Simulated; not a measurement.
## 2H-VSeTe monolayer in a perpendicular field

Wanted: the out-of-plane response of the 2H-VSeTe monolayer. A positive field points along +c.

Calculated with an electronic-structure code; plane-wave DFT, PBE+U-D3(BJ), built-in PAW.

This is a report of a sequence of runs, with most program output left out.

**1. The starting structure**

The cell holds 3 atoms: 1 Te, 1 V and 1 Se. Its edges and angles: a = 3.465 Å, b = 3.465 Å, c = 38.182 Å, α = 90.0°, β = 90.0°, γ = 120.0°. Vacuum lies along c.

**2. Relaxing the slab**

The starting cell is a guess, so the in-plane lattice and the atoms are relaxed first, with the slab cut off from its images along the normal.

input.yaml reads:

```yaml
crystal:
  lattice:
    - [3.465, 0.0, 0.0]
    - [-1.7325, 3.0007780241, 0.0]
    - [0.0, 0.0, 38.1820456046]
  atoms:
    - { symbol: Te, position: [0.3333333333, 0.6666666667, 0.4530925393] }
    - { symbol: V, position: [0.0, 0.0, 0.5035363063], spin: 1.0 }
    - { symbol: Se, position: [0.3333333333, 0.6666666667, 0.5469074607] }
  periodic: [true, true, false]
magnetization:
  spin_polarized: true
kpoints:
  mp_grid: { grid: [12, 12, 1] }
hamiltonian:
  xc: pbe
  dispersion: d3bj
  hubbard: { sites: [{ species: V, l: d, u_eff: 3.0 }] }
scf:
  occupations: { method: fermi_dirac, width: 0.05 }
  convergence: { dr2_threshold: 1.0e-09 }
relax:
  f_tol: 0.004
  max_steps: 90
  cell: {}
output:
  write_potential: true
  write_density: true
  volumetric_format: npy
```

Launch:

```console
> dft run input.yaml --threads 4 --pin off --max-ram 6144MiB --backend cpu --events-out ev --progress --plain --runs-dir out
```

It took 8.6 min on 4 threads of AMD EPYC 9R45, shared host; peak memory 3.5 GiB; 33 min of CPU time.

The steps of the relaxation:

| step | energy less that of the first step (eV) | largest force component (eV/Å) | volume (Å³) |
| --- | --- | --- | --- |
| 1 | 0.0000 | 1.1407 | 397.01 |
| 2 | -0.0523 | 0.7223 | 405.82 |
| 3 | -0.0807 | 0.1060 | 401.47 |
| 4 | -0.0822 | 0.0178 | 400.45 |
| 5 | -0.0822 | 0.0008 | 400.41 |
| 6* | -0.0824 | 0.0008 | 400.41 |
| 7 | -0.1153 | 0.2005 | 400.41 |
| 8 | -0.1269 | 0.0551 | 399.83 |
| 9 | -0.1334 | 0.0600 | 399.89 |
| 10 | -0.1328 | 0.3150 | 398.10 |
| 11 | -0.1434 | 0.0596 | 399.33 |
| 12 | -0.1453 | 0.0314 | 400.54 |
| 13 | -0.1465 | 0.0446 | 400.08 |
| 14 | -0.1469 | 0.0271 | 399.51 |
| 15 | -0.1469 | 0.0038 | 399.32 |
| 16* | -0.1470 | 0.0041 | 399.32 |
| 17 | -0.1470 | 0.0016 | 399.32 |
| 18* | -0.1470 | 0.0016 | 399.32 |
| 18* | -0.1470 | 0.0016 | 399.32 |

Relaxation steps marked * repeat the geometry before them on a plane-wave basis chosen anew for their cell, so energy and pressure can jump there. Relaxation step 10 was tried and not accepted.

| cell as run | before | after | change |
| --- | --- | --- | --- |
| a (Å) | 3.465 | 3.577 | +3.2 % |
| b (Å) | 3.465 | 3.294 | -4.9 % |
| γ (°) | 120.00 | 117.41 | -2.2 % |

The atoms that moved most (Å, along periodic axes as changes of fractional coordinates times the final cell, across vacuum about the mean position):

| atom | dx | dy | dz | length |
| --- | --- | --- | --- | --- |
| V2 | -0.032 | -0.018 | 0.071 | 0.080 |
| Se3 | 0.010 | 0.006 | -0.049 | 0.050 |
| Te1 | 0.022 | 0.013 | -0.023 | 0.034 |

The relaxed structure:

```xyz
3
Lattice="3.5734 0.1616 0.0000 -1.6468 2.8523 0.0000 0.0000 0.0000 38.1820" Properties=species:S:1:pos:R:3
Te    0.1154    1.9681   17.2774
V    -0.0317   -0.0183   19.2972
Se    0.1029    1.9609   20.8335
```

Numbers from this step:

```yaml
energy_at_zero_smearing: -15361.0084 eV
total_moment: 1.987 μB
site_moments: -0.09789, 2.040, -0.2115 μB
```

Site moment by atom:

| atom | site moment (μB) |
| --- | --- |
| Te1 | -0.10 |
| V2 | 2.04 |
| Se3 | -0.21 |

The lattice constant a goes from 3.465 to 3.577 Å.

**3. Atoms held, field 0**

A sawtooth potential applies the field, turning back in the middle of the vacuum. With the dipole correction the typed value is the field outside the slab. The induced dipole is small, so the SCF threshold is tight.

The cell differs from the one that the last finished run ended in (c 38.182 → 21.556 Å).

input.yaml reads:

```yaml
crystal:
  lattice:
    - [3.5733621162, 0.1615563561, 0.0]
    - [-1.6467691496, 2.8522878354, 0.0]
    - [0.0, 0.0, 21.5561522247]
  atoms:
    - { symbol: Te, position: [0.3413622611, 0.6706811306, 0.4175142162], spin: -0.1 }
    - { symbol: V, position: [-0.0115352652, -0.0057676326, 0.5112127893], spin: 2.04 }
    - { symbol: Se, position: [0.3368396708, 0.6684198354, 0.5824857838], spin: -0.21 }
magnetization:
  spin_polarized: true
kpoints:
  mp_grid: { grid: [18, 18, 1] }
  band_path:
    path: [[0, 0, 0], [0.5, 0, 0], [0.33333333, 0.33333333, 0], [0, 0, 0]]
    npoints: 16
hamiltonian:
  xc: pbe
  dispersion: d3bj
  hubbard: { sites: [{ species: V, l: d, u_eff: 3.0 }] }
scf:
  occupations: { method: fermi_dirac, width: 0.05 }
  convergence: { dr2_threshold: 1.0e-10 }
efield:
  axis: 3
  dipole_correction: true
  ramp_position: 0.97
  ramp_width: 0.06
  amplitude: 0
output:
  dos: { projected: true, e_range: [-6, 5] }
  bader: true
  write_potential: true
  write_density: true
  volumetric_format: npy
  elf: true
```

It took 94 s on 4 threads; peak memory 4.3 GiB; 6.2 min of CPU time.

Numbers from this step:

```
energy at zero smearing        : -15361.0086 eV
total moment                   : 1.979 μB
site moments                   : -0.1074, 2.042, -0.2059 μB
work function, upper face      : 5.917 eV
work function, lower face      : 5.007 eV
dipole along the normal        : -0.05260 e·Å
step between the vacuum levels : 0.9100 eV
```

Running mean over a fixed 2.7 Å (it still follows the layers) of the planar mean; the ramp of the sawtooth is left out. Table of electron's electrostatic potential energy less the Fermi level by z:

| z (Å) | electron's electrostatic potential energy less the Fermi level (eV) |
| --- | --- |
| 3.0 | 5.01 |
| 3.5 | 5.01 |
| 4.0 | 5.01 |
| 4.5 | 5.01 |
| 5.0 | 5.00 |
| 5.5 | 4.98 |
| 6.0 | 4.91 |
| 6.5 | 4.63 |
| 7.0 | 3.56 |
| 7.5 | 2.24 |
| 8.0 | 1.21 |
| 8.5 | -0.334 |
| 9.0 | -1.55 |
| 9.5 | -2.95 |
| 10.0 | -3.76 |
| 10.5 | -4.66 |
| 11.0 | -4.92 |
| 11.5 | -4.97 |
| 12.0 | -4.41 |
| 12.5 | -2.47 |
| 13.0 | -0.289 |
| 13.5 | 1.60 |
| 14.0 | 3.33 |
| 14.5 | 4.86 |
| 15.0 | 5.68 |
| 15.5 | 5.86 |
| 16.0 | 5.91 |
| 16.5 | 5.91 |
| 17.0 | 5.92 |
| 17.5 | 5.92 |
| 18.0 | 5.92 |
| 18.5 | 5.92 |

The density of states has structure finer than the step of the table below, so its rows give means over 0.2 eV, whole bins alone (the curve runs from -6 to 1.99 eV). Peaks (eV: height): total -3.24: 4.94, -2.14: 4.33, -1.31: 6.32, -1.09: 5.06, -0.98: 4.33, -0.79: 5.10, -0.60: 4.97; up -3.24: 4.06, -2.14: 3.57, -2.00: 2.69, -1.31: 3.74, -1.09: 3.57, -0.98: 3.38, 1.91: 3.55; down -3.68: 1.56, -2.75: 1.69, -2.42: 1.95, -1.73: 2.27, -1.29: 2.91, -0.79: 2.89, -0.60: 3.50.

Density of states against energy, zero at the Fermi level; means over each step; values in states/eV a cell:

| energy (eV) | total | up | down |
| --- | --- | --- | --- |
| -5.4 | 0 | 0 | 0 |
| -5.2 | 0.265 | 0.265 | 0 |
| -5.0 | 0.656 | 0.444 | 0.211 |
| -4.8 | 1.19 | 0.808 | 0.379 |
| -4.6 | 1.22 | 0.775 | 0.449 |
| -4.4 | 1.35 | 0.853 | 0.496 |
| -4.2 | 1.67 | 0.988 | 0.681 |
| -4.0 | 2.41 | 1.43 | 0.978 |
| -3.8 | 2.35 | 1.07 | 1.28 |
| -3.6 | 2.50 | 1.13 | 1.37 |
| -3.4 | 2.47 | 1.17 | 1.30 |
| -3.2 | 3.25 | 2.35 | 0.906 |
| -3.0 | 1.83 | 0.967 | 0.864 |
| -2.8 | 2.06 | 0.712 | 1.35 |
| -2.6 | 2.34 | 0.994 | 1.35 |
| -2.4 | 2.71 | 1.30 | 1.41 |
| -2.2 | 3.35 | 2.48 | 0.869 |
| -2.0 | 2.89 | 2.11 | 0.779 |
| -1.8 | 2.68 | 1.52 | 1.16 |
| -1.6 | 2.53 | 1.54 | 0.988 |
| -1.4 | 2.87 | 1.45 | 1.42 |
| -1.2 | 4.05 | 2.13 | 1.92 |
| -1.0 | 3.96 | 2.87 | 1.09 |
| -0.8 | 4.63 | 2.26 | 2.38 |
| -0.6 | 3.90 | 1.91 | 2.00 |
| -0.4 | 2.80 | 1.87 | 0.929 |
| -0.2 | 1.87 | 1.15 | 0.725 |
| 0.0 | 1.26 | 0.645 | 0.614 |
| 0.2 | 0.792 | 0.354 | 0.438 |
| 0.4 | 0.604 | 0.278 | 0.326 |
| 0.6 | 0.638 | 0.316 | 0.322 |
| 0.8 | 0.930 | 0.604 | 0.326 |
| 1.0 | 1.60 | 1.38 | 0.214 |
| 1.2 | 1.03 | 0.871 | 0.157 |
| 1.4 | 1.61 | 1.48 | 0.129 |
| 1.6 | 1.33 | 1.13 | 0.202 |
| 1.8 | 2.39 | 2.02 | 0.372 |

Projected DOS per atom over height of the atomic layer and energy from the Fermi level. Layers: Te V Se from below.

Ten even steps from '_' (0.00 states/eV) to '@' (1.55 states/eV), each cell a mean:
```
::@@--
::**..
::==__
::::__
::..__
::::::
==**==
%%@@@@
##%%@@
==**##
++##++
++%%**
++--**
==::==
**++##
++::##
++--++
==::..
==....
::____
______
______
```
Columns: height of the atomic layer (Å) from 9 to 12.6 (not evenly spaced); rows upwards: energy from the Fermi level (eV) from -5.96 to 1.96.

Projected DOS per atom, spin up over height of the atomic layer and energy from the Fermi level. Layers: Te V Se from below.

Ten even steps from '_' (0.00 states/eV) to '@' (1.16 states/eV), each cell a mean:
```
::@@==
::##..
::++__
..::__
__..__
..::..
::##--
--@@==
++@@**
::##--
--%%::
==@@==
::----
::::::
==++++
--::--
----==
--::..
--....
::____
______
______
```
Columns: height of the atomic layer (Å) from 9 to 12.6 (not evenly spaced); rows upwards: energy from the Fermi level (eV) from -5.96 to 1.96.

Projected DOS per atom, spin down over height of the atomic layer and energy from the Fermi level. Layers: Te V Se from below.

Values in states/eV, 22 rows by 3 columns, each cell a mean:
```
0.07 0.34 0.03
0.08 0.06 0.00
0.13 0.05 0.01
0.21 0.08 0.01
0.23 0.08 0.02
0.27 0.13 0.19
0.42 0.17 0.36
0.80 0.35 0.99
0.55 0.22 0.71
0.39 0.21 0.68
0.37 0.14 0.52
0.33 0.11 0.45
0.60 0.15 0.66
0.46 0.11 0.47
0.41 0.14 0.53
0.45 0.16 0.70
0.48 0.12 0.36
0.39 0.06 0.09
0.31 0.04 0.04
0.08 0.01 0.01
0.00 0.00 0.00
0.00 0.00 0.00
```
Columns: height of the atomic layer (Å) from 9 to 12.6 (not evenly spaced); rows upwards: energy from the Fermi level (eV) from -5.96 to 1.96.

Deep bands are left out, so band numbers here count from the lowest band kept and differ from the log's. The electronic bands at the labelled points (eV, zero at the Fermi level; # counts the bands kept):

| point | up #5 | up #6 | up #7 | up #8 | down #3 | down #4 | down #5 | down #6 |
| --- | --- | --- | --- | --- | --- | --- | --- | --- |
| Γ | -0.64 | -0.41 | -0.39 | 2.44 | -0.64 | 0.22 | 0.86 | 2.01 |
| halfway | -1.86 | -0.79 | -0.74 | 0.85 | -2.17 | -1.33 | -0.02 | 1.40 |
| (1/2,0,0) | -1.30 | -1.12 | -1.11 | 0.82 | -2.79 | -1.10 | -0.30 | 0.99 |
| halfway | -1.81 | -1.32 | -1.05 | -0.24 | -2.62 | -1.46 | -1.18 | -0.93 |
| (1/3,1/3,0) | -2.71 | -1.23 | -0.70 | -0.63 | -3.26 | -2.71 | -2.30 | -0.66 |
| halfway | -1.68 | -1.32 | -0.60 | 0.56 | -2.12 | -1.30 | -0.84 | -0.34 |
| Γ | -0.64 | -0.41 | -0.39 | 2.44 | -0.64 | 0.22 | 0.86 | 2.01 |

Spin density in the ca plane at fractional y = 0.668, with atoms of Te and Se within 0.2 Å of it.

Values in e/Å³, 5 rows by 16 columns, each cell a mean:
```
 0.00  0.00  0.00  0.00  0.00  0.00  0.03  0.13  0.02  0.00  0.00  0.00  0.00  0.00  0.00  0.00
 0.00  0.00  0.00  0.00 -0.01 -0.01  0.02  0.08  0.00 -0.01  0.00  0.00  0.00  0.00  0.00  0.00
 0.00  0.00  0.00  0.00 -0.01 -0.01 -0.01  0.00 -0.04 -0.02  0.00  0.00  0.00  0.00  0.00  0.00
 0.00  0.00  0.00  0.00 -0.01 -0.01 -0.02  0.00 -0.03 -0.01  0.00  0.00  0.00  0.00  0.00  0.00
 0.00  0.00  0.00  0.00 -0.01 -0.01  0.01  0.04 -0.02 -0.02  0.00  0.00  0.00  0.00  0.00  0.00
```
Columns run along c (16.0 Å, from fractional 0.18 to 0.92 of the cell), rows up along a (3.6 Å). Atoms in or near the plane, at fractional coordinates: Te at (0.42, 0.34), Se at (0.58, 0.34).

ELF of down spins in the ca plane at fractional y = 0.668, with atoms of Te and Se within 0.2 Å of it. It is the smooth field of the valence electrons, not physical close to the nuclei.

Ten even steps from '0' (0.00) to '9' (0.87), each cell a mean:
```
00000000000123444310101343210000000000000000
00000000000012233200000121100000000000000000
00000000012466666620014776542100000000000000
00000000247886556761158999986410000000000000
00000001479974114673378868998631000000000000
00000002589972002573378514999742000000000000
00000002479973003673378636999741000000000000
00000001358986445762268989998521000000000000
00000000024677667740036888764200000000000000
```
Columns run along c (16.0 Å, from fractional 0.18 to 0.92 of the cell), rows up along a (3.6 Å). Atoms in or near the plane, at fractional coordinates: Te at (0.42, 0.34), Se at (0.58, 0.34).

Electrostatic potential energy in the ca plane at fractional y = 0.668, with atoms of Te and Se within 0.2 Å of it. With pseudopotentials it is smooth inside the atoms' cores, unlike the true potential.

Values in eV, 5 rows by 16 columns, each cell a mean:
```
  5   5   5   5   5   4   2   1  -5  -8   2   4   5   5   5   5
  5   5   5   5   5   4  -3  -6  -2  -3  -3   2   5   5   5   5
  5   5   5   5   4   2  -9  -7  -3  -3 -15  -9   5   5   5   5
  5   5   5   5   4   2  -7  -3  -4  -5 -12 -10   4   5   5   5
  5   5   5   5   5   3  -8 -10  -2  -3 -10  -2   5   5   5   5
```
Columns run along c (16.0 Å, from fractional 0.09 to 0.84 of the cell; values clipped at the 3rd and 97th percentile), rows up along a (3.6 Å). Atoms in or near the plane, at fractional coordinates: Te at (0.42, 0.34), Se at (0.58, 0.34).

The work function of the upper face is 5.92 eV.

**4. Atoms held, field 0.1 V/Å**

input.yaml, as its differences from that of step 3:

```diff
@@ -28,6 +28,4 @@
   ramp_width: 0.06
-  amplitude: 0
+  amplitude: 0.1
 output:
-  dos: { projected: true, e_range: [-6, 5] }
-  bader: true
   write_potential: true
@@ -35,2 +33 @@
   volumetric_format: npy
-  elf: true
```

Wall time 1.7 min (4 threads); peak memory 4.3 GiB.

The dipole is -0.0176 e·Å, 0.0350 e·Å from its value without field.

**5. Single point, field -0.1 V/Å**

input.yaml, as its differences from that of step 4:

```diff
@@ -28,3 +28,3 @@
   ramp_width: 0.06
-  amplitude: 0.1
+  amplitude: -0.1
 output:
```

Wall time 1.9 min (4 threads); peak memory 4.3 GiB.

The dipole is -0.0876 e·Å, -0.0350 e·Å from its value without field.

**6. Single point, field 0.5 V/Å**

input.yaml, as its differences from that of step 5:

```diff
@@ -28,3 +28,3 @@
   ramp_width: 0.06
-  amplitude: -0.1
+  amplitude: 0.5
 output:
```

Wall time 2 min (4 threads); peak memory 4.3 GiB.

The dipole is 0.123 e·Å, 0.175 e·Å from its value without field.

**7. Atoms held, field -0.3 V/Å**

input.yaml, as its differences from that of step 6:

```diff
@@ -28,4 +28,6 @@
   ramp_width: 0.06
-  amplitude: 0.5
+  amplitude: -0.3
 output:
+  dos: { projected: true, e_range: [-6, 5] }
+  bader: true
   write_potential: true
@@ -33 +35,2 @@
   volumetric_format: npy
+  elf: true
```

It took 1.9 min on 4 threads; peak memory 4.3 GiB; 7.1 min of CPU time.

The dipole is -0.157 e·Å, -0.105 e·Å from its value without field.

**8. Response, atoms held**

This step: plane-wave DFT, PBE+U-D3(BJ), built-in PAW; response to a field along the normal, atoms held.

The dipoles give the slope, and the difference of two potentials shows where the field is screened.

Numbers from this step:

```yaml
equivalent_conductor_thickness_p_eps_0ae: 6.051 Å
distance_between_the_outer_atoms: 3.556 Å
```

Dipole of the cell against applied field:

| applied field (V/Å) | dipole of the cell (e·Å) |
| --- | --- |
| -0.300 | -0.157 |
| -0.100 | -0.0876 |
| 0.000 | -0.0526 |
| 0.100 | -0.0176 |
| 0.500 | 0.123 |

Table of total moment by applied field:

| applied field (V/Å) | total moment (μB) |
| --- | --- |
| -0.300 | 1.98 |
| -0.100 | 1.98 |
| 0.000 | 1.98 |
| 0.100 | 1.98 |
| 0.500 | 1.97 |

Local field over the applied field, running mean. From the potentials at -0.1 and 0.1 V/Å; running mean over 2.5 Å. The local field over applied field by z:

| z (Å) | local field over applied field |
| --- | --- |
| 4.5 | 0.997 |
| 5.0 | 0.991 |
| 5.5 | 0.976 |
| 6.0 | 0.937 |
| 6.5 | 0.853 |
| 7.0 | 0.714 |
| 7.5 | 0.545 |
| 8.0 | 0.370 |
| 8.5 | 0.206 |
| 9.0 | 0.0845 |
| 9.5 | 0.0348 |
| 10.0 | 0.0212 |
| 10.5 | 0.0105 |
| 11.0 | 0.0129 |
| 11.5 | 0.0323 |
| 12.0 | 0.0565 |
| 12.5 | 0.124 |
| 13.0 | 0.263 |
| 13.5 | 0.438 |
| 14.0 | 0.615 |
| 14.5 | 0.779 |
| 15.0 | 0.898 |
| 15.5 | 0.961 |
| 16.0 | 0.986 |
| 16.5 | 0.995 |
| 17.0 | 0.999 |
| 17.5 | 1.000 |

Electrons, planar mean, per unit field. Induced electron density against z:

z (Å), induced electron density (e/Å³ per V/Å) and a bar from the least value:
```
     4.02    0.00000 ###############
     4.45    0.00001 ###############
     4.74    0.00002 ###############
     5.17    0.00006 ################
     5.46    0.00010 ################
     5.89    0.00025 ################
     6.18    0.00044 #################
     6.61    0.00096 ###################
     6.90    0.00155 ######################
     7.33    0.00277 ###########################
     7.62    0.00341 ##############################
     8.05    0.00276 ###########################
     8.34    0.00129 #####################
     8.77    0.00081 ###################
     9.20    0.00071 ##################
     9.48    0.00076 ###################
     9.92   -0.00030 ##############
    10.20   -0.00107 ###########
    10.63   -0.00051 #############
    10.92    0.00041 #################
    11.35    0.00086 ###################
    11.64    0.00043 #################
    12.07   -0.00087 ############
    12.36   -0.00085 ############
    12.79   -0.00093 ###########
    13.22   -0.00254 ####
    13.51   -0.00357 
    13.94   -0.00297 ###
    14.23   -0.00205 #######
    14.66   -0.00099 ###########
    14.95   -0.00057 #############
    15.38   -0.00024 ##############
    15.66   -0.00013 ###############
    16.10   -0.00005 ###############
    16.38   -0.00003 ###############
    16.81   -0.00001 ###############
    17.10    0.00000 ###############
    17.53    0.00000 ###############
```

By hand: between -0.1 and 0.1 V/Å the dipole changes by 0.06995 e·Å, a slope of 0.3497 e·Å²/V. A perfect conductor of thickness t has p = ε₀AEt, so t = 180.95 × 0.3497 / 10.458 = 6.05 Å (e/ε₀ = 180.95 V·Å, A in Å²).

The induced dipole is that of a conductor 6.05 Å thick.

**9. Field on, atoms free, field 0.1 V/Å**

This step: plane-wave DFT, PBE+U-D3(BJ), built-in PAW.

Now the atoms may follow the field. A weak field makes forces of meV/Å to tens of meV/Å, so the force tolerance is set well below the usual one.

input.yaml, the sections that differ from step 7:

```yaml
kpoints:
  mp_grid: { grid: [12, 12, 1] }
efield:
  axis: 3
  dipole_correction: true
  ramp_position: 0.97
  ramp_width: 0.06
  amplitude: 0.1
relax:
  f_tol: 0.001
  max_steps: 60
output:
  write_potential: true
  write_density: true
  volumetric_format: npy
# crystal, magnetization, hamiltonian, scf: as in step 7
```

Run time: 75 s. Hardware: 4 threads; peak memory 2.3 GiB.

No atom moved by 0.005 Å in the relaxation.

This step gave:

```
energy at zero smearing : -15361.0061 eV
site moments            : -0.09721, 2.039, -0.2123 μB
dipole along the normal : -0.01847 e·Å
```

The relaxation took 3 steps and lowered the energy by 1.4e-6 eV; the largest force on the free atoms ends at 9.7e-4 eV/Å.

The dipole is -0.0185 e·Å, 0.0341 e·Å from its value without field.

**10. Relaxing in the field, field -0.1 V/Å**

The opposite sign, again from the field-free geometry; the difference of the two cancels what relaxes without a field.

input.yaml, as its differences from that of step 9:

```diff
@@ -25,3 +25,3 @@
   ramp_width: 0.06
-  amplitude: 0.1
+  amplitude: -0.1
 relax:
```

It took 79 s on 4 threads; peak memory 2.3 GiB.

Hardly anything moved in the relaxation; the energy changed by under 0.2 meV an atom.

Numbers from this step:

```
energy at zero smearing : -15361.0168 eV
total moment            : 1.989 μB
site moments            : -0.09850, 2.041, -0.2107 μB
dipole along the normal : -0.08838 e·Å
```

The relaxation took 3 steps and lowered the energy by 7.9e-7 eV; the largest force on the free atoms ends at 9.3e-4 eV/Å.

The dipole is -0.0884 e·Å, -0.0358 e·Å from its value without field.

[end of part 1 of 2]

[Logs are printed without paths, hosts, clocks, repeated set-up lines and the standing remarks that a program may print on its own settings, such as how far it seeks lower states.]

[Hosts, paths, dates, database ids (printed as entryN), source tags and the programs' standing remarks are cut or masked in the printed files.]

[Maps of the electrostatic potential energy from the program leave out the sawtooth potential of an applied field or a dipole correction, so their vacuum need not be flat; planar profiles and work functions include it.]
